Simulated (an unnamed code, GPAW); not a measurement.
# 1T-MnI2 monolayer in an electric field, part 2 of 2

Wanted: the out-of-plane polarisability of 1T-MnI2 monolayer.

GPAW 26.7.0 and the unnamed code; unnamed-code plane waves; layer without images along its normal, relaxation of atoms and in-plane cell (the session's first sound run).

So far. Step 8 (In a field): The dipole is now 0.0441 e Å, against 1.6e-4 in the run without a field. Step 9 (Field on): The dipole is now 0.0883 e Å, against 1.6e-4 in the run without a field.

### Step 10. In a field

Contents of run.py:

```python
import json
import numpy as np
from ase import Atoms
from gpaw import GPAW, PW
from gpaw.external import ConstantElectricField

slab = Atoms(
    ['I', 'Mn', 'I'],
    positions=[
        [2.07805, 1.19976, 9.00000],
        [-0.00000, -0.00000, 10.65275],
        [0.00000, 2.39952, 12.30550]],
    cell=[[4.15609, -0.0, 0.0], [-2.07805, 3.59928, 0.0], [0.0, 0.0, 21.3055]],
    pbc=[True, True, False],
    magmoms=[0.0, 4.0, 0.0])

slab.calc = GPAW(mode=PW(400), xc='PBE', kpts={'size': (9, 9, 1), 'gamma': True},
                 occupations={'name': 'fermi-dirac', 'width': 0.05}, nbands='140%',
                 convergence={'density': 1e-05}, maxiter=200,
                 poissonsolver={'dipolelayer': 'xy'},
                 external=ConstantElectricField(0.3, [0, 0, 1]),
                 symmetry={'tolerance': 1e-3}, txt='slab.txt')
result = {}
energy = slab.get_potential_energy()
fermi = slab.calc.get_fermi_level()
v = slab.calc.get_electrostatic_potential().mean((0, 1)) - fermi
n = slab.calc.get_pseudo_density().mean((0, 1))
L = slab.cell[2, 2]
z = np.arange(len(v)) * L / len(v)
low, high = slab.positions[:, 2].min(), slab.positions[:, 2].max()
below, above = np.interp([low - 6.8, high + 6.8], z, v)
slopes = [np.interp(x, z, np.gradient(v, z)) for x in (low - 6.8, high + 6.8)]
eps = np.array([[slab.calc.get_eigenvalues(k, s) for k in range(len(slab.calc.get_ibz_k_points()))]
                for s in range(slab.calc.get_number_of_spins())]) - fermi
top, bottom = eps[eps < 0].max(), eps[eps > 0].min()
dipole = slab.get_dipole_moment()[2]
print(f'energy {energy:.4f} eV, Fermi level {fermi:.4f} eV, dipole {dipole:.5f} e A')
print(f'potential 6.8 A off the faces, from the Fermi level: lower {below:.4f} eV, upper {above:.4f} eV')
print(f'slope of the potential there: lower {slopes[0]:.5f}, upper {slopes[1]:.5f} eV/A')
print(f'nearest levels on the mesh: {top:.4f} and {bottom:.4f} eV')
print('magnetic moment', round(slab.get_magnetic_moment(), 3))
result.update(energy=energy, fermi=fermi, dipole=dipole, below=below, above=above, slopes=slopes, edges=[top, bottom],
              z=z.tolist(), v=v.tolist(), n=n.tolist(), positions=slab.positions.tolist(),
              forces=slab.get_forces(apply_constraint=False).tolist(), moments=slab.get_magnetic_moments().tolist())
json.dump(result, open('result.json', 'w'))
```

The run is started by

```sh
> OMP_NUM_THREADS=1 OPENBLAS_NUM_THREADS=1 python run.py
```

Electrostatic potential energy of an electron (without an applied field's), less the Fermi level, planar mean against z:

z (Å), electrostatic potential energy of an electron (without an applied field's), less the Fermi level, planar mean (eV) and a bar from the least value:
```
        0        4.9 #############################
        1        5.7 ##############################
        2        5.7 ##############################
        3        5.7 ##############################
        4        5.7 ##############################
        5        5.7 ##############################
        6        5.7 ##############################
        7        5.5 ##############################
        8        2.8 ##########################
        9      -14.2 
       10       -2.4 ##################
       11       -4.7 ##############
       12      -11.3 ####
       13       -2.1 ##################
       14        3.7 ###########################
       15        4.1 ############################
       16        4.1 ############################
       17        4.1 ############################
       18        4.1 ############################
       19        4.1 ############################
       20        4.1 ############################
       21        4.2 ############################
```

The dipole is now 0.132 e Å, against 1.6e-4 in the run without a field.

### Step 11. The series

The members are put on one axis.

This step: induced dipole against applied field (GPAW 26.7.0).

Table of dipole along the normal by field:

```csv
field (V/Å),dipole along the normal (e·Å)
-0.200,-0.0883
-0.100,-0.0441
-0.050,-0.0221
0.000,1.6e-4
0.050,0.0221
0.100,0.0441
0.200,0.0883
0.300,0.132
```

### Step 12. A changed run

One more run, with changed settings.

This step: GPAW, PAW setups; slab in vacuum (GPAW 26.7.0).

run.py, as its differences from that of step 10:

```diff
@@ -4,3 +4,2 @@
 from gpaw import GPAW, PW
-from gpaw.external import ConstantElectricField
 
@@ -16,7 +15,6 @@
 
-slab.calc = GPAW(mode=PW(400), xc='PBE', kpts={'size': (9, 9, 1), 'gamma': True},
+slab.calc = GPAW(mode=PW(400), xc='pbe96', kpts={'size': (9, 9, 1), 'gamma': True},
                  occupations={'name': 'fermi-dirac', 'width': 0.05}, nbands='140%',
-                 convergence={'density': 1e-05}, maxiter=200,
+                 convergence={'density': 1e-05}, maxiter=75,
                  poissonsolver={'dipolelayer': 'xy'},
-                 external=ConstantElectricField(0.3, [0, 0, 1]),
                  symmetry={'tolerance': 1e-3}, txt='slab.txt')
```

The program refused the input before any cycle.

The program's message: “NameError: Unknown functional: pbe96.”

The change that led to it: xc = "pbe96".

### Step 13. Summary of results

```
work function, both faces (Fermi level placed in the gap by the smearing)        : 4.87 eV
ionisation energy from the upper face (highest filled level on the mesh)         : 5.45 eV
electron affinity from the upper face (lowest empty Kohn-Sham level on the mesh) : 4.27 eV
dipole along the normal                                                          : 1.6e-4 e Å, near the numerical noise
induced dipole per field                                                         : 0.441 e Å per V/Å
out-of-plane polarisability per area, α/(ε0 A)                                   : 5.34 Å
```

**Reading.** The field induces 0.441 e Å per V/Å, a polarisable thickness α/(ε0 A) of 5.34 Å beside 3.31 Å between the outermost nuclei. A perfect conductor would give the distance between its two image planes; a dielectric of thickness t gives t(1 - 1/ε). The levels nearest the Fermi level on the mesh lie 1.19 eV apart, so the slab is gapped there: the smearing puts the Fermi level inside the gap, and from either face the ionisation energy is the work function plus 0.58 eV. Both are Kohn-Sham levels on the mesh, and semilocal gaps are too small, so the affinity tends to come out too large and the ionisation energy too small. The induced dipole is linear in the field over this range. The starting lattice was a guess from atomic radii; the relaxation moved it by 9 %. With elements this heavy, spin-orbit coupling can move band edges by tenths of an eV. One magnetic start was tried; another order may lie lower. The layer's cell and atoms come from the relaxation; spin-orbit coupling and temperature are left out.

[Logs are printed without paths, hosts, clocks, repeated set-up lines and the standing remarks that a program may print on its own settings, such as how far it seeks lower states.]

[Hosts, paths, dates, database ids (printed as entryN), source tags and the programs' standing remarks are cut or masked in the printed files.]
